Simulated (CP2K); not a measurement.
**Near-edge X-ray absorption of ethyl trifluoroacetate by TDDFT**

Aim: the absorption lines of gas-phase ethyl trifluoroacetate (F K edge), atom by atom, and how they depend on functional, basis and the core-level correction.

Program: CP2K 2026.2. Level of theory: linear-response TDDFT with core-valence separation, all-electron GAPW. Results are calculated unless marked as measured.

### Step 1. Set-up

Bond lengths: C1–C2 1.516 Å, C2–O3 1.433 Å, O3–C4 1.372 Å, C4–O5 1.228 Å, C4–C6 1.528 Å, C6–F7 1.364 Å, C6–F8 1.363 Å, C6–F9 1.364 Å, C1–H10 1.094 Å, C1–H11 1.095 Å, C1–H12 1.095 Å, C2–H13 1.096 Å, C2–H14 1.096 Å. Angles: C1–C2–O3 108.2°, C1–C2–H13 109.7°, C1–C2–H14 109.7°, O3–C2–H13 109.7°, O3–C2–H14 109.7°, H13–C2–H14 109.8°, C2–C1–H10 110.9°, C2–C1–H11 110.6°, C2–C1–H12 110.6°, H10–C1–H11 108.9°, H10–C1–H12 108.9°, H11–C1–H12 106.9°, C2–O3–C4 114.5°, O3–C4–O5 123.7°.

### Step 2. Relaxing the start structure

The start structure is a rough guess, built from the bonding pattern.

Contents of run.inp:

```
&GLOBAL
  PROJECT mol
  RUN_TYPE GEO_OPT
  PRINT_LEVEL LOW
  PREFERRED_DIAG_LIBRARY SCALAPACK
&END GLOBAL
&MOTION
  &GEO_OPT
    OPTIMIZER BFGS
    MAX_ITER 60
    MAX_FORCE 6.0E-4
    MAX_DR 6.0E-3
    RMS_DR 3.0E-3
  &END GEO_OPT
&END MOTION
&FORCE_EVAL
  &DFT
    BASIS_SET_FILE_NAME BASIS_MOLOPT_UZH
    POTENTIAL_FILE_NAME POTENTIAL_UZH
    CHARGE 0
    &MGRID
      CUTOFF 320
      REL_CUTOFF 40
    &END MGRID
    &SCF
      EPS_SCF 1.0E-6
      MAX_SCF 60
    &END SCF
    &XC
      &XC_FUNCTIONAL PBE
      &END XC_FUNCTIONAL
    &END XC
  &END DFT
  &SUBSYS
    &CELL
      ABC 14 14 14
      PERIODIC XYZ
    &END CELL
    &TOPOLOGY
      &CENTER_COORDINATES
      &END CENTER_COORDINATES
    &END TOPOLOGY
    &COORD
      C    -2.315900    0.342700    0.161500
      C    -1.126400   -0.480600   -0.292800
      O     0.068800    0.197400    0.114300
      C     1.231900   -0.440800   -0.234100
      O     1.267900   -1.505600   -0.844500
      C     2.444800    0.357100    0.241900
      F     2.485900    1.609500   -0.297300
      F     3.632000   -0.231600   -0.076000
      F     2.455600    0.526300    1.595500
      H    -3.255400   -0.136500   -0.127700
      H    -2.303700    0.470000    1.249000
      H    -2.280600    1.345500   -0.276900
      H    -1.140700   -0.580800   -1.383800
      H    -1.164300   -1.472700    0.170700
    &END COORD
    &KIND C
      BASIS_SET TZV2P-MOLOPT-PBE-GTH-q4
      POTENTIAL GTH-PBE-q4
    &END KIND
    &KIND O
      BASIS_SET TZV2P-MOLOPT-PBE-GTH-q6
      POTENTIAL GTH-PBE-q6
    &END KIND
    &KIND F
      BASIS_SET TZV2P-MOLOPT-PBE-GTH-q7
      POTENTIAL GTH-PBE-q7
    &END KIND
    &KIND H
      BASIS_SET TZV2P-MOLOPT-PBE-GTH-q1
      POTENTIAL GTH-PBE-q1
    &END KIND
  &END SUBSYS
&END FORCE_EVAL
```

On the command line:

```bash
$ OMP_NUM_THREADS=2 cp2k.psmp -i run.inp -o run.out
```

Numbers of over 12 decimals in the logs are rounded to 6 here.

What it wrote:

```text
 [... set-up and first SCF ...]
    17 DIIS/Diag.  0.17E-05    1.9     0.00000076      -130.5114227071 -6.82E-12
  *** SCF run converged in    17 steps ***
  Electronic density on regular grids:        -53.9999997765        0.0000002235
  Core density on regular grids:               53.9999999978       -0.0000000022
  Total charge density on r-space grids:        0.0000002213
  Total charge density g-space grids:           0.0000002213
  Overlap energy of the core charge distribution:               1.72148e-06
[...]
Total charge density on r-space grids:        0.0000014535
  Total charge density g-space grids:           0.0000014535
  Overlap energy of the core charge distribution:               1.7369e-06
  Self energy of the core charge distribution:               -336.501555
  Core Hamiltonian energy:                                     97.049901
  Hartree energy:                                             138.628656
  Exchange-correlation energy:                                -29.693685
  Total energy:                                              -130.516681
 ENERGY| Total FORCE_EVAL ( QS ) energy [hartree]           -130.516681
```

It took 11 min on 2 threads of Arm Neoverse V1, shared host; peak memory 1.6 GiB; 18 min of CPU time.

The optimisation converged. Bond lengths (Å): C1–C2 1.511, C2–O3 1.475, O3–C4 1.349, C4–O5 1.215, C4–C6 1.559, C6–F7 1.369, C6–F8 1.351, C6–F9 1.365, C–H 1.097 to 1.099.

### Step 3. F K edge, PBEh(45%), aug-cc-pVDZ

One atom of each bonding pattern is excited: F7 (bonded to C), counted 2 times. In this conformer some atoms with the same bonds differ in their surroundings; their lines aren't computed.

Contents of run.inp:

```
&GLOBAL
  PROJECT mol
  RUN_TYPE ENERGY
  PRINT_LEVEL LOW
  PREFERRED_DIAG_LIBRARY SCALAPACK
&END GLOBAL
&FORCE_EVAL
  &DFT
    BASIS_SET_FILE_NAME EMSL_BASIS_SETS
    POTENTIAL_FILE_NAME POTENTIAL
    AUTO_BASIS RI_XAS MEDIUM
    CHARGE 0
    &MGRID
      CUTOFF 300
      REL_CUTOFF 50
      NGRIDS 5
    &END MGRID
    &QS
      METHOD GAPW
    &END QS
    &POISSON
      PERIODIC NONE
      PSOLVER WAVELET
    &END POISSON
    &SCF
      SCF_GUESS ATOMIC
      EPS_SCF 1.0E-07
      MAX_SCF 60
    &END SCF
    &XC
      &XC_FUNCTIONAL
        &HYB_GGA_XC_PBEH
          _BETA 0.45
        &END HYB_GGA_XC_PBEH
      &END XC_FUNCTIONAL
      &HF
        FRACTION 0.45
        &MEMORY
          MAX_MEMORY 3600
        &END MEMORY
      &END HF
    &END XC
    &XAS_TDP
      &DONOR_STATES
        DEFINE_EXCITED BY_INDEX
        ATOM_LIST 7
        STATE_TYPES 1s
        N_SEARCH 9
        LOCALIZE
      &END DONOR_STATES
      TAMM_DANCOFF T
      N_EXCITED 30
      GRID F 150 200
      &KERNEL
        RI_REGION 3
        &XC_FUNCTIONAL
          &HYB_GGA_XC_PBEH
            _BETA 0.45
          &END HYB_GGA_XC_PBEH
        &END XC_FUNCTIONAL
        &EXACT_EXCHANGE
          FRACTION 0.45
        &END EXACT_EXCHANGE
      &END KERNEL
    &END XAS_TDP
    &LOCALIZE
    &END LOCALIZE
  &END DFT
  &SUBSYS
    &CELL
      ABC 15 15 15
      PERIODIC NONE
    &END CELL
    &TOPOLOGY
      &CENTER_COORDINATES
      &END CENTER_COORDINATES
    &END TOPOLOGY
    &COORD
      C    -2.312911    0.367157    0.183847
      C    -1.151063   -0.475619   -0.289342
      O     0.097144    0.205102    0.104404
      C     1.220944   -0.452847   -0.247551
      O     1.307094   -1.509647   -0.840719
      C     2.457845    0.364123    0.236358
      F     2.448269    1.614050   -0.321869
      F     3.617401   -0.242073   -0.101509
      F     2.446165    0.485291    1.596196
      H    -3.251194   -0.124707   -0.108225
      H    -2.310174    0.476485    1.275461
      H    -2.294821    1.365347   -0.271045
      H    -1.133221   -0.597289   -1.380368
      H    -1.141478   -1.475374    0.164362
    &END COORD
    &KIND C
      BASIS_SET aug-cc-pVDZ
      POTENTIAL ALL
    &END KIND
    &KIND O
      BASIS_SET aug-cc-pVDZ
      POTENTIAL ALL
    &END KIND
    &KIND F
      BASIS_SET aug-cc-pVDZ
      POTENTIAL ALL
    &END KIND
    &KIND H
      BASIS_SET aug-cc-pVDZ
      POTENTIAL ALL
    &END KIND
  &END SUBSYS
&END FORCE_EVAL
```

What it wrote:

```text
[banner, memory and clock lines left out]
 [... set-up lines ...]
 [... banner ...]
 TOTAL NUMBERS AND MAXIMUM NUMBERS
  Total number of            - Atomic kinds:                                   4
                             - Atoms:                                         14
                             - Shell sets:                                    97
                             - Shells:                                       106
                             - Primitive Cartesian functions:                188
                             - Cartesian basis functions:                    270
                             - Spherical basis functions:                    252
  Maximum angular momentum of the orbital basis functions:                     2
 SCF PARAMETERS         Density guess:                                    ATOMIC
                        max_scf:                                              60
                        max_scf_history:                                       0
                        max_diis:                                              4
                        eps_scf:                                        1.00E-07
                        eps_scf_history:                                0.00E+00
                        eps_diis:                                       1.00E-01
                        eps_eigval:                                     1.00E-05
                        level_shift [a.u.]:                             0.000000
                        Mixing method:                           DIRECT_P_MIXING
                        No outer SCF
 Extrapolation method: initial_guess
 Number of electrons:                                                         72
 Number of occupied orbitals:                                                 36
 Number of molecular orbitals:                                                36
 Number of orbital functions:                                                252
 Number of independent orbital functions:                                    252
 SCF WAVEFUNCTION OPTIMIZATION
  Step     Update method      Time    Convergence         Total energy    Change
     1 P_Mix/Diag. 0.40E+00   37.1     0.48949644      -606.7475774785 -6.07E+02
     2 P_Mix/Diag. 0.40E+00    6.9     0.29869845      -605.7518491530  9.96E-01
     3 P_Mix/Diag. 0.40E+00    6.7     0.18372578      -605.3127670600  4.39E-01
     4 P_Mix/Diag. 0.40E+00    6.7     0.11556942      -605.1098442619  2.03E-01
     5 P_Mix/Diag. 0.40E+00    6.8     0.07928921      -605.0105811339  9.93E-02
     6 DIIS/Diag.  0.42E-02    6.7     0.08013912      -604.9593898498  5.12E-02
     7 DIIS/Diag.  0.16E-02    6.7     0.00201725      -604.8951653940  6.42E-02
     8 DIIS/Diag.  0.10E-02    6.6     0.00075285      -604.8951728634 -7.47E-06
     9 DIIS/Diag.  0.82E-03    6.7     0.00066880      -604.8951741624 -1.30E-06
    10 DIIS/Diag.  0.40E-03    6.7     0.00017411      -604.8951751228 -9.60E-07
    11 DIIS/Diag.  0.67E-04    6.7     0.00003801      -604.8951752143 -9.15E-08
    12 DIIS/Diag.  0.31E-04    6.6     0.00000750      -604.8951752190 -4.71E-09
    13 DIIS/Diag.  0.67E-05    6.7     0.00000291      -604.8951752198 -7.88E-10
    14 DIIS/Diag.  0.37E-05    6.7     0.00000187      -604.8951752198 -5.07E-11
    15 DIIS/Diag.  0.28E-05    6.6     0.00000089      -604.8951752198 -7.84E-12
    16 DIIS/Diag.  0.75E-06    7.1     0.00000034      -604.8951752198 -3.52E-12
    17 DIIS/Diag.  0.26E-06    7.6     0.00000008      -604.8951752198  4.55E-13
  *** SCF run converged in    17 steps ***
  Electronic density on regular grids:        -51.6350396589       20.3649603411
  Core density on regular grids:               72.0000000000        0.0000000000
  Hard and soft densities (Lebedev):         -283.6565070895     -263.2915499102
  Total Rho_soft + Rho1_hard - Rho1_soft      -71.9999968381
  Total charge density (r-space):               0.0000031619
  Total Rho_soft + Rho0_soft (g-space):         0.0000027998
  Overlap energy of the core charge distribution:               5.45228e-06
  Self energy of the core charge distribution:               -583.013766
  Core Hamiltonian energy:                                    -54.384116
  Hartree energy:                                             152.198676
  Exchange-correlation energy:                                -15.674239
  Hartree-Fock Exchange energy:                               -31.068476
  GAPW| Exc from hard and soft atomic rho1:                   -24.712091
  GAPW| local Eh = 1 center integrals:                        -48.241169
  Total energy:                                              -604.895175
  !===========================================================================!
  !                              XAS TDP                                      !
  !    Starting TDDFPT driven X-rays absorption spectroscopy calculations     !
  !===========================================================================!
  # Create and initialize the XAS_TDP environment
 LOCALIZE| The spread relative to a set of orbitals is computed
 LOCALIZE| Orbitals to be localized: Those with index between          1 and        9
 LOCALIZE| Spread defined by the Berry phase operator
 LOCALIZE| Optimal unitary transformation generated by Jacobi algorithm
  XAS_TDP| Reference calculation: Restricted Closed-Shell Kohn-Sham
  XAS_TDP| Tamm-Dancoff Approximation (TDA): On
  XAS_TDP| Transition Dipole Representation: VELOCITY
  XAS_TDP| EPS_PGF_XAS: 1.0E-05 (= EPS_PGF_ORB)
  XAS_TDP| EPS_FILTER: 1.0E-10
  XAS_TDP| Radial Grid(s) Info: Kind,  na,  nr
                                   F, 150, 200
  XAS_TDP| RI Region's Radius:  3.00 Ang
  XAS_TDP| XC Kernel Functional(s) used for the kernel:
 [... set-up lines ...]
  XAS_TDP| Exact Exchange Kernel: Yes
  EXACT_EXCHANGE| Scale: 0.450
  EXACT_EXCHANGE| Potential : Coulomb
  EXACT_EXCHANGE| EPS_SCREENING: 1.0E-08
  XAS_TDP| Overlap matrix occupation:  1.00
  # Localizing core orbitals for better identification
    Spread Functional     sum_in -w_i ln(|z_in|^2)    sum_in w_i(1-|z_in|^2)
                          sum_in w_i(1-|z_in|^2)/n
    Initial Spread (Berry) :                 2.1517467082        2.1329684506
                                             0.2369964945
    Localization by iterative Jacobi rotation
    Localization  for spin   1 converged in      2 iterations
    Spread Functional     sum_in -w_i ln(|z_in|^2)    sum_in w_i(1-|z_in|^2)
                          sum_in w_i(1-|z_in|^2)/n
    Total Spread (Berry) :                   0.6258403491        0.6254338325
                                             0.0694926481
  # Diagonalize localized MOs wrt the KS matrix in the subspace of each excited
    atom for better donor state identification.
  # Assign the relevant subset of the    9  lowest energy MOs to excited atoms
                    Associated    Associated        Distance to   MO spread (Ang^2)
  Spin  MO index    atom index     atom kind    MO center (Ang)   -w_i ln(|z_ij|^2)
     1         1             7             F          7.670E-05           1.171E-02
  # Integrating the xc kernel on the atomic grids ...
      Excited atom, natoms in RI_REGION:
                 7                    6
  # Computing the RI 3-center Coulomb integrals ...
  # Computing the RI 3-center Exchange integrals for batch    1(/   1) of 1 atoms of kind: F
  # Start of calculations for donor state of type 1s for atom   7 of kind F
    The following localized MO(s) have been associated with the donor state(s)
    based on the overlap with the components of a minimal STO basis:
                                             Spin   MO index     overlap(sum)
                                                1          1          0.99786
    The next best overlap for spin 1 is 0.00000 for MO with index    1
    Mulliken population analysis retricted to the associated MO(s) yields:
                                                  Spin  MO index     charge
                                                     1         1      0.998
    Calculations done:
    First singlet XAS excitation energy (eV):                683.253681
  !===========================================================================!
  !     End of TDDFPT driven X-rays absorption spectroscopy calculations      !
  !===========================================================================!
 ENERGY| Total FORCE_EVAL ( QS ) energy [hartree]           -604.895175
```

Run time: 2.6 min. Hardware: 2 threads; peak memory 3.4 GiB; 4.6 min of CPU time.

252 basis functions. The leading line of an atom is its first one with 35 % of the strongest within 2.5 eV of its lowest line over the strength cut. The first lines with a strength over 0.0015, states within 0.01 eV together:

| atom | energy (eV) | states | strength, one atom |
| --- | --- | --- | --- |
| F7 (bonded to C), 2 alike | 683.25 | 1 | 0.0238 |
|  | 685.39 | 1 | 0.0156 |
|  | 685.76 | 1 | 0.0064 |
|  | 686.42 | 1 | 0.0023 |
|  | 686.65 | 1 | 0.0056 |
|  | 686.79 | 1 | 0.0016 |
|  | 687.03 | 1 | 0.0023 |

On this uncorrected scale the thresholds (GW2X ionisation energy less its shift, from the run below) lie at F7 687.3 eV; lines above them are discretised continuum.

Broadened with Gaussians of full width 0.5 eV, alike atoms added (oscillator strength per eV; rows of zeros left out):

| E (eV) | sum |
| --- | --- |
| 682.75 | 0.005 |
| 683.00 | 0.044 |
| 683.25 | 0.089 |
| 683.50 | 0.046 |
| 683.75 | 0.006 |
| 684.75 | 0.001 |
| 685.00 | 0.010 |
| 685.25 | 0.048 |
| 685.50 | 0.064 |
| 685.75 | 0.039 |
| 686.00 | 0.015 |
| 686.25 | 0.011 |
| 686.50 | 0.027 |
| 686.75 | 0.032 |
| 687.00 | 0.024 |
| 687.25 | 0.024 |
| 687.50 | 0.015 |
| 687.75 | 0.004 |
| 688.00 | 0.002 |
| 688.25 | 0.004 |
| 688.50 | 0.010 |
| 688.75 | 0.012 |
| 689.00 | 0.009 |
| 689.25 | 0.017 |
| 689.50 | 0.023 |
| 689.75 | 0.014 |
| 690.00 | 0.008 |
| 690.25 | 0.009 |
| 690.50 | 0.013 |
| 690.75 | 0.015 |
| 691.00 | 0.015 |

### Step 4. GW2X correction, F K edge

Changed: GW2X switched on. The orbitals of the earlier run with this functional and basis are copied in, so most of the SCF is skipped.

run.inp: that of step 3 with these lines changed.

```diff
@@ -25,3 +25,3 @@
     &SCF
-      SCF_GUESS ATOMIC
+      SCF_GUESS RESTART
       EPS_SCF 1.0E-07
@@ -64,2 +64,4 @@
       &END KERNEL
+      &GW2X
+      &END GW2X
     &END XAS_TDP
```

What it wrote:

```text
 [... SCF ...]
 Total energy:                                              -604.895175
 [...]
  # Start of calculations for donor state of type 1s for atom   7 of kind F
    The following localized MO(s) have been associated with the donor state(s)
    based on the overlap with the components of a minimal STO basis:
                                             Spin   MO index     overlap(sum)
                                                1          1          0.99786
    The next best overlap for spin 1 is 0.00000 for MO with index    1
    Mulliken population analysis retricted to the associated MO(s) yields:
                                                  Spin  MO index     charge
                                                     1         1      0.998
    - GW2X correction for donor MO with spin  1 and MO index    1:
                             iteration                convergence (eV)
                                     1                       19.566569
                                     2                        4.169010
                                     3                        0.073462
                                     4                        0.000020
      Final GW2X shift for this donor MO (eV):   6.483895
    Calculations done:
    First singlet XAS excitation energy (eV):                689.737569
    Ionization potentials for XPS (GW2X):                    693.751149
  !===========================================================================!
  !     End of TDDFPT driven X-rays absorption spectroscopy calculations      !
  !===========================================================================!
 ENERGY| Total FORCE_EVAL ( QS ) energy [hartree]           -602.481426
```

Wall time 51 s (2 threads); peak memory 3.6 GiB; 90 s of CPU time.

The closing ENERGY line (-602.481 Ha) differs from the SCF total energy (-604.895 Ha); it is printed after the GW2X step and isn't used here.

Against PBEh(45%) in aug-cc-pVDZ, the leading line moves by +6.49 eV, to 689.74 eV.

| atom | GW2X shift (eV) | core ionisation energy (eV) | leading line (eV) | term value (eV) |
| --- | --- | --- | --- | --- |
| F7 | 6.48 | 693.75 | 689.74 | 4.01 |

### Step 5. Another functional, F K edge

Changed: functional from PBEh(45%) to PBE.

run.inp: that of step 3 with these lines changed.

```diff
@@ -31,12 +31,5 @@
       &XC_FUNCTIONAL
-        &HYB_GGA_XC_PBEH
-          _BETA 0.45
-        &END HYB_GGA_XC_PBEH
+        &PBE
+        &END PBE
       &END XC_FUNCTIONAL
-      &HF
-        FRACTION 0.45
-        &MEMORY
-          MAX_MEMORY 3600
-        &END MEMORY
-      &END HF
     &END XC
@@ -56,9 +49,5 @@
         &XC_FUNCTIONAL
-          &HYB_GGA_XC_PBEH
-            _BETA 0.45
-          &END HYB_GGA_XC_PBEH
+          &PBE
+          &END PBE
         &END XC_FUNCTIONAL
-        &EXACT_EXCHANGE
-          FRACTION 0.45
-        &END EXACT_EXCHANGE
       &END KERNEL
```

What it wrote:

```text
 [... SCF ...]
 Total energy:                                              -604.878082
 [...]
  # Start of calculations for donor state of type 1s for atom   7 of kind F
    The following localized MO(s) have been associated with the donor state(s)
    based on the overlap with the components of a minimal STO basis:
                                             Spin   MO index     overlap(sum)
                                                1          2          0.99718
    The next best overlap for spin 1 is 0.00000 for MO with index    1
    Mulliken population analysis retricted to the associated MO(s) yields:
                                                  Spin  MO index     charge
                                                     1         2      0.997
    Calculations done:
    First singlet XAS excitation energy (eV):                659.892128
  !===========================================================================!
  !     End of TDDFPT driven X-rays absorption spectroscopy calculations      !
  !===========================================================================!
 ENERGY| Total FORCE_EVAL ( QS ) energy [hartree]           -604.878082
```

Elapsed: 85 s, on 2 threads; peak memory 1.8 GiB.

Against PBEh(45%) in aug-cc-pVDZ, the leading line moves by -23.36 eV, to 659.89 eV; the strength of F7's goes from 0.0238 to 0.0029, so the two may not be the same state. The next line of F7 over the strength cut lies 4.51 eV higher, against 2.14.

(Part 1 of 2 ends here.)

[Banner, clock and machine lines of the logs are left out without a mark of their own.]

[Logs are printed without paths, hosts, clocks, repeated set-up lines and the standing remarks that a program may print on its own settings, such as how far it seeks lower states.]

[Hosts, paths, dates, database ids (printed as entryN), source tags and the programs' standing remarks are cut or masked in the printed files.]
